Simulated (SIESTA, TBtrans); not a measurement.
# Green-function transport: 9 atomic layers of ZnSe(001), Se-terminated, between Fe(100) leads (relaxed at zero bias, lead layers held)

Which level of theory is enough for the transmission of 9 atomic layers of ZnSe(001), Se-terminated, between Fe(100) leads (relaxed at zero bias, lead layers held)? The current runs along the third cell vector; the first and last atoms are layers of the leads.

Method: PBE, numerical atomic orbitals (DZP), PseudoDojo norm-conserving files converted to PSML; other levels are named step by step, in the first sound run; inputs show where later runs differ, in SIESTA 5.4.2 and TBtrans 5.4.2.

## (1) The structure

The cell holds 43 atoms: 34 Fe, 5 Se and 4 Zn. Cell: a = 4.002 Å, b = 4.002 Å, c = 37.584 Å, α = 90.0°, β = 90.0°, γ = 90.0°. Regions: left electrode layer, 12 atoms (12 Fe); scattering region, 19 atoms (10 Fe, 5 Se and 4 Zn); right electrode layer, 12 atoms (12 Fe). The structure's axis is c.

## (2) Relaxation with the leads held

The cell was put together by a script, and a conductance hangs on how the channel binds, so the channel relaxes first, in a cell of fixed length. The input lists the atoms that are held; the electrode layers are among them, since they must match the electrode run.

File RELAX.fdf:

```
SystemLabel RELAX
NumberOfAtoms 43
NumberOfSpecies 3
%block ChemicalSpeciesLabel
  1 26 Fe
  2 34 Se
  3 30 Zn
%endblock ChemicalSpeciesLabel
LatticeConstant 1.0 Ang
%block LatticeVectors
  4.002224 0.000000 0.000000
  0.000000 4.002224 0.000000
  0.000000 0.000000 37.583970
%endblock LatticeVectors
AtomicCoordinatesFormat Ang
%block AtomicCoordinatesAndAtomicSpecies
  0.000000 0.000000 0.707500 1
  2.001112 2.001112 0.707500 1
  2.001112 0.000000 2.122500 1
  0.000000 2.001112 2.122500 1
  0.000000 0.000000 3.537500 1
  2.001112 2.001112 3.537500 1
  2.001112 0.000000 4.952500 1
  0.000000 2.001112 4.952500 1
  0.000000 0.000000 6.367500 1
  2.001112 2.001112 6.367500 1
  2.001112 0.000000 7.782500 1
  0.000000 2.001112 7.782500 1
  0.000000 0.000000 9.197500 1
  2.001112 2.001112 9.197500 1
  2.001112 0.000000 10.612500 1
  0.000000 2.001112 10.612500 1
  0.000000 0.000000 12.272485 2
  2.001112 0.000000 13.725485 3
  2.001112 2.001112 15.178485 2
  0.000000 2.001112 16.631485 3
  0.000000 0.000000 18.084485 2
  2.001112 0.000000 19.537485 3
  2.001112 2.001112 20.990485 2
  0.000000 2.001112 22.443485 3
  0.000000 0.000000 23.896485 2
  2.001112 0.000000 25.556470 1
  0.000000 2.001112 25.556470 1
  0.000000 0.000000 26.971470 1
  2.001112 2.001112 26.971470 1
  2.001112 0.000000 28.386470 1
  0.000000 2.001112 28.386470 1
  0.000000 0.000000 29.801470 1
  2.001112 2.001112 29.801470 1
  2.001112 0.000000 31.216470 1
  0.000000 2.001112 31.216470 1
  0.000000 0.000000 32.631470 1
  2.001112 2.001112 32.631470 1
  2.001112 0.000000 34.046470 1
  0.000000 2.001112 34.046470 1
  0.000000 0.000000 35.461470 1
  2.001112 2.001112 35.461470 1
  2.001112 0.000000 36.876470 1
  0.000000 2.001112 36.876470 1
%endblock AtomicCoordinatesAndAtomicSpecies
%block DM.InitSpin
  1 2.50
  2 2.50
  3 2.50
  4 2.50
  5 2.50
  6 2.50
  7 2.50
  8 2.50
  9 2.50
  10 2.50
  11 2.50
  12 2.50
  13 2.50
  14 2.50
  15 2.50
  16 2.50
  26 2.50
  27 2.50
  28 2.50
  29 2.50
  30 2.50
  31 2.50
  32 2.50
  33 2.50
  34 2.50
  35 2.50
  36 2.50
  37 2.50
  38 2.50
  39 2.50
  40 2.50
  41 2.50
  42 2.50
  43 2.50
%endblock DM.InitSpin
XC.Functional GGA
XC.Authors PBE
PAO.BasisSize DZP
PAO.EnergyShift 0.01 Ry
PAO.SplitNorm 0.15
Mesh.Cutoff 200 Ry
ElectronicTemperature 1200 K
Spin polarized
MaxSCFIterations 100
SCF.MustConverge false
SCF.DM.Tolerance 0.001
SCF.H.Tolerance 0.01 eV
SCF.Mixer.Method Pulay
SCF.Mixer.Weight 0.1
SCF.Mixer.History 8
WriteMullikenPop 1
%block kgrid.MonkhorstPack
  3 0 0 0.0
  0 3 0 0.0
  0 0 1 0.0
%endblock kgrid.MonkhorstPack
MD.TypeOfRun Broyden
MD.Steps 14
MD.MaxForceTol 0.1 eV/Ang
MD.MaxDispl 0.15 Ang
Geometry.Must.Converge false
WriteForces true
WriteMDXmol true
%block Geometry.Constraints
  atom [1 -- 12]
  atom [32 -- 43]
%endblock Geometry.Constraints
```

The run is started by

```
OMP_NUM_THREADS=1 mpirun -n 4 siesta RELAX.fdf > relax.out
```

Output:

```text
[set-up: chosen lines alone; mixer, timer, moment and ruler lines and repeats of a warning are left out throughout]
                           *  WELCOME TO SIESTA  *
reinit: Reading from file RELAX.fdf
reinit: System Label: RELAX
Semicore shell(s) with  8 electrons included in the valence for Fe
Semicore shell(s) with 10 electrons included in the valence for Se
Semicore shell(s) with  8 electrons included in the valence for Zn
%block PAO.Basis                 # Define Basis set
# WARNING: This information might be incomplete!
Fe                    5                    # Species label, number of l-shells
 n=3   0   1                         # n, l, Nzeta
   2.379
   1.000
 n=4   0   2                         # n, l, Nzeta
   6.575      4.796
   1.000      1.000
 n=3   1   1                         # n, l, Nzeta
   2.635
   1.000
 n=4   1   1                         # n, l, Nzeta
   6.575
   1.000
 n=3   2   2                         # n, l, Nzeta
   4.098      2.575
   1.000      1.000
Se                    4                    # Species label, number of l-shells
 n=4   0   2                         # n, l, Nzeta
   4.566      3.195
   1.000      1.000
 n=4   1   2                         # n, l, Nzeta
   5.831      4.139
   1.000      1.000
 n=3   2   1                         # n, l, Nzeta
   2.360
   1.000
 n=4   2   1                         # n, l, Nzeta
   5.831
   1.000
Zn                    5                    # Species label, number of l-shells
 n=3   0   1                         # n, l, Nzeta
   2.063
   1.000
 n=4   0   2                         # n, l, Nzeta
   5.524      3.917
   1.000      1.000
 n=3   1   1                         # n, l, Nzeta
   2.281
   1.000
 n=4   1   1                         # n, l, Nzeta
   5.524
   1.000
 n=3   2   2                         # n, l, Nzeta
   3.525      2.132
   1.000      1.000
%endblock PAO.Basis
siesta: System type = bulk
initatomlists: Number of atoms, orbitals, and projectors:     43   812   774
redata: Spin configuration                          = collinear
redata: Mesh Cutoff                                 =   200.0000 Ry
redata: Max. number of SCF Iter                     =      100
Total number of electrons:   704.000000
siesta: k-grid: Number of k-points = 5
  [ 1 -- 12 ]
  [ 32 -- 43 ]
                        Begin Broyden opt. move =      0
Attempting to read DM from file... Failed...
InitMesh: MESH = 36 x 36 x 320 = 414720
InitMesh: Mesh cutoff (required, used) =   200.000   200.353 Ry
[...]
iscf     Eharris(eV)        E_KS(eV)     FreeEng(eV)     dDmax    Ef(eV) dHmax(eV)
   scf:    1  -108857.362875  -139766.920297  -139769.183037  0.697874 -1.253007935.247125
   scf:    2  3186841.420525   884754.492687   884753.975671220.728492 10.068005**********
   scf:    3   -59063.237435   -91541.471320   -91542.363503215.001753  2.895389**********
   scf:    4    61488.307953   -86284.730591   -86286.493314  9.906237  0.305755**********
   scf:    5  -172718.154959  -143449.945229  -143452.041294  0.750088 -0.810811671.893721
   scf:    6  -141616.459556  -152441.614863  -152443.435609  1.711838 -1.932178360.797032
   scf:    7  -147548.258503  -152051.644055  -152053.601960  0.497383 -2.075738344.389294
   scf:    8  -147153.348657  -150521.558311  -150523.165678  0.450062 -3.048646441.488398
   scf:    9  -154020.349211  -152472.222719  -152473.699886  0.224700 -3.037490340.222885
   scf:   10  -155282.874235  -155127.503848  -155128.678699  0.351893 -2.961489 20.069353
   scf:   11  -155132.206749  -155143.538252  -155144.711382  0.125906 -3.379645 26.202739
   scf:   12  -155158.033655  -155155.433872  -155156.631842  0.097264 -3.409321 12.591073
[... 141 or more further cycles, with the geometry moves between them ...]
   scf:    8  -155162.750830  -155162.751311  -155163.859220  0.002351 -3.575741  0.197109
   scf:    9  -155162.748902  -155162.751148  -155163.858659  0.001241 -3.576774  0.248597
   scf:   10  -155162.751716  -155162.751934  -155163.859835  0.000928 -3.576592  0.155213
   scf:   11  -155162.752536  -155162.752485  -155163.860166  0.000530 -3.576910  0.035361
   scf:   12  -155162.751184  -155162.752065  -155163.860040  0.000780 -3.576729  0.084670
   scf:   13  -155162.752679  -155162.752595  -155163.860190  0.000796 -3.576818  0.054512
   scf:   14  -155162.752236  -155162.752476  -155163.860226  0.000310 -3.576750  0.043131
   scf:   15  -155162.752644  -155162.752591  -155163.860238  0.000196 -3.576769  0.037779
   scf:   16  -155162.752285  -155162.752479  -155163.860247  0.000186 -3.576712  0.033798
   scf:   17  -155162.752633  -155162.752580  -155163.860270  0.000133 -3.576730  0.021583
   scf:   18  -155162.752579  -155162.752586  -155163.860280  0.000276 -3.576603  0.027260
   scf:   19  -155162.752579  -155162.752587  -155163.860288  0.000055 -3.576627  0.006841
SCF Convergence by DM+H criterion
max |DM_out - DM_in|         :     0.0000552628
max |H_out - H_in|      (eV) :     0.0068408497
SCF cycle converged after 19 iterations
[...]
siesta: E_KS(eV) =          -155162.7526
[...]
Max    0.072628    constrained
[...]
[... cut ...]
[...]
outcoor: Relaxed atomic coordinates (Ang):
[...]
siesta: Final energy (eV):
siesta:  Band Struct. =  -25784.408875
siesta:       Kinetic =   74144.530475
siesta:       Hartree =  190287.102503
siesta:         Edftu =       0.000000
siesta:       Eso     =       0.000000
siesta:    Ext. field =       0.000000
siesta:         Exch. =  -21022.863665
siesta:         Corr. =   -1189.403660
siesta:     Bulk bias =       0.000000
siesta:   Exch.-corr. =  -22212.267325
siesta:  Ion-electron = -458890.952472
siesta:       Ion-ion =   61508.834233
siesta:       Ekinion =       0.000000
siesta: D3 dispersion =       0.000000
siesta:         Total = -155162.752587
siesta:         Fermi =      -3.576627
[...]
WARNING: BASIS_ENTHALPY and BASIS_HARRIS_ENTHALPY files are deprecated. They will be removed in future releases.
[...]
Job completed
Job completed
```

Elapsed: 68 min, on 4 MPI ranks of Intel Xeon Platinum 8259CL at 2.50GHz (Skylake/Cascade Lake), shared host; peak memory 1.2 GiB.

Step by step:

```
step  energy less that of the first step (eV)
   1                                   0.0000
   2                                  -0.0242
   3                                  -0.0868
   4                                  -0.0859
   5                                  -0.1009
   6                                  -0.1038
   7                                  -0.1055
   8                                  -0.1112
```

The atoms that moved most (Å):

```
atom     dx     dy      dz  length
Zn18  0.000  0.000   0.078   0.078
Zn24  0.000  0.000  -0.078   0.078
Fe27  0.000  0.000   0.072   0.072
Fe15  0.000  0.000  -0.059   0.059
Fe28  0.000  0.000   0.051   0.051
Fe29  0.000  0.000   0.043   0.043
Fe13  0.000  0.000  -0.036   0.036
Se23  0.000  0.000  -0.031   0.031
```

This step gave:

* free energy: -155163.8603 eV
* Fermi energy: -3.577 eV
* orbitals: 812
* largest force component on a free atom: 0.07263 eV/Å
* geometry steps: 9

Mulliken moment by element, in μB:

```
element  atoms  mean  spread (r.m.s.)  least  largest
     Fe     34  2.31             0.20   2.20     2.87
     Se      5  0.03             0.02   0.00     0.05
     Zn      4  0.02             0.02   0.01     0.04
```

The atoms farthest from the mean of their element:

```
atom        x, y, z (Å)  Mulliken moment (μB)
Fe26  2.00, 0.00, 25.54                  2.87
Fe16  0.00, 2.00, 10.64                  2.86
Fe27  0.00, 2.00, 25.63                  2.83
Fe15  2.00, 0.00, 10.55                  2.82
 Fe8   0.00, 2.00, 4.95                  2.20
Fe33  2.00, 2.00, 29.80                  2.20
Fe34  2.00, 0.00, 31.22                  2.21
Fe30  2.00, 0.00, 28.41                  2.21
```

The path lists 8 of the run's 9 geometries; the energy of the last one is missing from the table. From the first geometry to the last the energy changes by -0.115 eV.

## (3) Bulk run of the lead

This step: PBE, numerical atomic orbitals (DZP), PseudoDojo norm-conserving files converted to PSML; periodic bulk run (SIESTA 5.4.2).

System of this step: principal layer of the lead. The cell holds 12 atoms: 12 Fe. Cell: a = 4.002 Å, b = 4.002 Å, c = 8.490 Å, α = 90.0°, β = 90.0°, γ = 90.0°. The structure's axis is c.

First the electrode alone: a periodic run of one principal layer, saved for the self-energies. Its Fermi level is the reference for all that follows.

File ELEC.fdf:

```
SystemLabel ELEC
NumberOfAtoms 12
NumberOfSpecies 3
%block ChemicalSpeciesLabel
  1 26 Fe
  2 34 Se
  3 30 Zn
%endblock ChemicalSpeciesLabel
LatticeConstant 1.0 Ang
%block LatticeVectors
  4.002224 0.000000 0.000000
  0.000000 4.002224 0.000000
  0.000000 0.000000 8.490000
%endblock LatticeVectors
AtomicCoordinatesFormat Ang
%block AtomicCoordinatesAndAtomicSpecies
  0.000000 0.000000 0.707500 1
  2.001112 2.001112 0.707500 1
  2.001112 0.000000 2.122500 1
  0.000000 2.001112 2.122500 1
  0.000000 0.000000 3.537500 1
  2.001112 2.001112 3.537500 1
  2.001112 0.000000 4.952500 1
  0.000000 2.001112 4.952500 1
  0.000000 0.000000 6.367500 1
  2.001112 2.001112 6.367500 1
  2.001112 0.000000 7.782500 1
  0.000000 2.001112 7.782500 1
%endblock AtomicCoordinatesAndAtomicSpecies
%block DM.InitSpin
  1 2.50
  2 2.50
  3 2.50
  4 2.50
  5 2.50
  6 2.50
  7 2.50
  8 2.50
  9 2.50
  10 2.50
  11 2.50
  12 2.50
%endblock DM.InitSpin
XC.Functional GGA
XC.Authors PBE
PAO.BasisSize DZP
PAO.EnergyShift 0.01 Ry
PAO.SplitNorm 0.15
Mesh.Cutoff 300 Ry
ElectronicTemperature 300 K
Spin polarized
MaxSCFIterations 200
SCF.MustConverge true
SCF.DM.Tolerance 0.0001
SCF.H.Tolerance 0.001 eV
SCF.Mixer.Method Pulay
SCF.Mixer.Weight 0.05
SCF.Mixer.History 10
WriteMullikenPop 1
%block kgrid.MonkhorstPack
  6 0 0 0.0
  0 6 0 0.0
  0 0 12 0.0
%endblock kgrid.MonkhorstPack
Diag.ParallelOverK true
TS.HS.Save true
TS.DE.Save true
```

The run is started by

```
OMP_NUM_THREADS=1 mpirun -n 4 siesta ELEC.fdf > periodic.lead.out
```

Output:

```text
[set-up: chosen lines alone; mixer, timer, moment and ruler lines and repeats of a warning are left out throughout]
                           *  WELCOME TO SIESTA  *
reinit: Reading from file ELEC.fdf
reinit: System Label: ELEC
Semicore shell(s) with  8 electrons included in the valence for Fe
Semicore shell(s) with 10 electrons included in the valence for Se
Semicore shell(s) with  8 electrons included in the valence for Zn
%block PAO.Basis                 # Define Basis set
# WARNING: This information might be incomplete!
Fe                    5                    # Species label, number of l-shells
 n=3   0   1                         # n, l, Nzeta
   2.379
   1.000
 n=4   0   2                         # n, l, Nzeta
   6.575      4.796
   1.000      1.000
 n=3   1   1                         # n, l, Nzeta
   2.635
   1.000
 n=4   1   1                         # n, l, Nzeta
   6.575
   1.000
 n=3   2   2                         # n, l, Nzeta
   4.098      2.575
   1.000      1.000
Se                    4                    # Species label, number of l-shells
 n=4   0   2                         # n, l, Nzeta
   4.566      3.195
   1.000      1.000
 n=4   1   2                         # n, l, Nzeta
   5.831      4.139
   1.000      1.000
 n=3   2   1                         # n, l, Nzeta
   2.360
   1.000
 n=4   2   1                         # n, l, Nzeta
   5.831
   1.000
Zn                    5                    # Species label, number of l-shells
 n=3   0   1                         # n, l, Nzeta
   2.063
   1.000
 n=4   0   2                         # n, l, Nzeta
   5.524      3.917
   1.000      1.000
 n=3   1   1                         # n, l, Nzeta
   2.281
   1.000
 n=4   1   1                         # n, l, Nzeta
   5.524
   1.000
 n=3   2   2                         # n, l, Nzeta
   3.525      2.132
   1.000      1.000
%endblock PAO.Basis
siesta: System type = bulk
initatomlists: Number of atoms, orbitals, and projectors:     12   228   216
redata: Spin configuration                          = collinear
redata: Mesh Cutoff                                 =   300.0000 Ry
redata: Max. number of SCF Iter                     =      200
Total number of electrons:   192.000000
siesta: k-grid: Number of k-points = 240
Attempting to read DM from file... Failed...
InitMesh: MESH = 48 x 48 x 90 = 207360
InitMesh: Mesh cutoff (required, used) =   300.000   310.579 Ry
[...]
iscf     Eharris(eV)        E_KS(eV)     FreeEng(eV)     dDmax    Ef(eV) dHmax(eV)
   scf:    1   -40762.544080   -40880.024377   -40880.044631  0.476483 -2.216763 11.382260
   scf:    2   -40898.019531   -40889.247232   -40889.270208  0.043754 -2.578233  9.795123
   scf:    3   -40921.510044   -40915.604596   -40915.634111  0.238028 -4.828814  0.719027
   scf:    4   -40915.301883   -40915.642905   -40915.673282  0.023553 -4.565821  0.839085
   scf:    5   -40916.151917   -40915.890375   -40915.919461  0.038022 -4.657958  0.258410
   scf:    6   -40915.930460   -40915.914715   -40915.943966  0.004598 -4.704179  0.086423
   scf:    7   -40915.912723   -40915.917021   -40915.946483  0.008987 -4.748558  0.094938
   scf:    8   -40915.920448   -40915.919674   -40915.948928  0.001899 -4.727437  0.006087
   scf:    9   -40915.919743   -40915.919716   -40915.948948  0.000380 -4.728414  0.003352
   scf:   10   -40915.919712   -40915.919714   -40915.948948  0.000016 -4.728456  0.003480
   scf:   11   -40915.919715   -40915.919715   -40915.948948  0.000006 -4.728463  0.003480
   scf:   12   -40915.919752   -40915.919735   -40915.948951  0.000126 -4.727093  0.000810
mix: Pulay -- inversion failed, > SVD [rank/size] 6 / 9
   scf:   13   -40915.919733   -40915.919734   -40915.948951  0.000009 -4.727110  0.000733
SCF Convergence by DM+H criterion
max |DM_out - DM_in|         :     0.0000090336
max |H_out - H_in|      (eV) :     0.0007334333
SCF cycle converged after 13 iterations
[...]
siesta: E_KS(eV) =           -40915.9197
[...]
Max    0.000000    constrained
[...]
siesta: Final energy (eV):
siesta:  Band Struct. =   -6998.887471
siesta:       Kinetic =   18810.430166
siesta:       Hartree =    9997.167200
siesta:         Edftu =       0.000000
siesta:       Eso     =       0.000000
siesta:    Ext. field =       0.000000
siesta:         Exch. =   -5493.551745
siesta:         Corr. =    -315.207046
siesta:     Bulk bias =       0.000000
siesta:   Exch.-corr. =   -5808.758791
siesta:  Ion-electron =  -39971.668658
siesta:       Ion-ion =  -23943.089651
siesta:       Ekinion =       0.000000
siesta: D3 dispersion =       0.000000
siesta:         Total =  -40915.919734
siesta:         Fermi =      -4.727110
[...]
WARNING: BASIS_ENTHALPY and BASIS_HARRIS_ENTHALPY files are deprecated. They will be removed in future releases.
[...]
Mulliken Atomic Populations:
Atom #   charge [q] valence [e]      Sz [e]  Species
     1    -0.000000   16.000000    2.223468  Fe
     2    -0.000000   16.000000    2.223468  Fe
     3    -0.000000   16.000000    2.223468  Fe
     4    -0.000000   16.000000    2.223468  Fe
     5    -0.000000   16.000000    2.223468  Fe
     6    -0.000000   16.000000    2.223468  Fe
     7     0.000000   16.000000    2.223468  Fe
     8     0.000000   16.000000    2.223468  Fe
     9     0.000000   16.000000    2.223468  Fe
    10     0.000000   16.000000    2.223468  Fe
    11     0.000000   16.000000    2.223468  Fe
    12     0.000000   16.000000    2.223468  Fe
-------------------------------------------
 Total    -0.000000               26.681613
[...]
Job completed
Job completed
```

The job ended after 3.3 min (4 MPI ranks; peak memory 1 GiB).

Numbers from this step:

- free energy: -40915.9490 eV
- Fermi energy: -4.727 eV
- orbitals: 228
- largest coupling past the next principal layer: 0 eV

Mulliken moment by atom:

```
atom  Mulliken moment (μB)
 Fe1                  2.22
 Fe2                  2.22
 Fe3                  2.22
 Fe4                  2.22
 Fe5                  2.22
 Fe6                  2.22
 Fe7                  2.22
 Fe8                  2.22
 Fe9                  2.22
Fe10                  2.22
Fe11                  2.22
Fe12                  2.22
```

SIESTA lists orbital radii in bohr. The longest on the lead's atoms, 6.58 bohr, is 3.48 Å, so two such orbitals overlap up to 6.96 Å; the nearest atoms of layers two apart are 10.11 Å apart. The projectors of the pseudopotentials let the Hamiltonian reach a little farther than the overlap.

The open system couples each principal layer to its neighbours alone. The stored Hamiltonian has no element past the next layer.

(Part 1 of 4 ends here.)

[Logs are printed without paths, hosts, clocks, repeated set-up lines and the standing remarks that a program may print on its own settings, such as how far it seeks lower states.]

[Hosts, paths, dates, database ids (printed as entryN), source tags and the programs' standing remarks are cut or masked in the printed files.]

[The hand estimate by Mott's formula is printed only where it lies within 25 % of the full integral.]
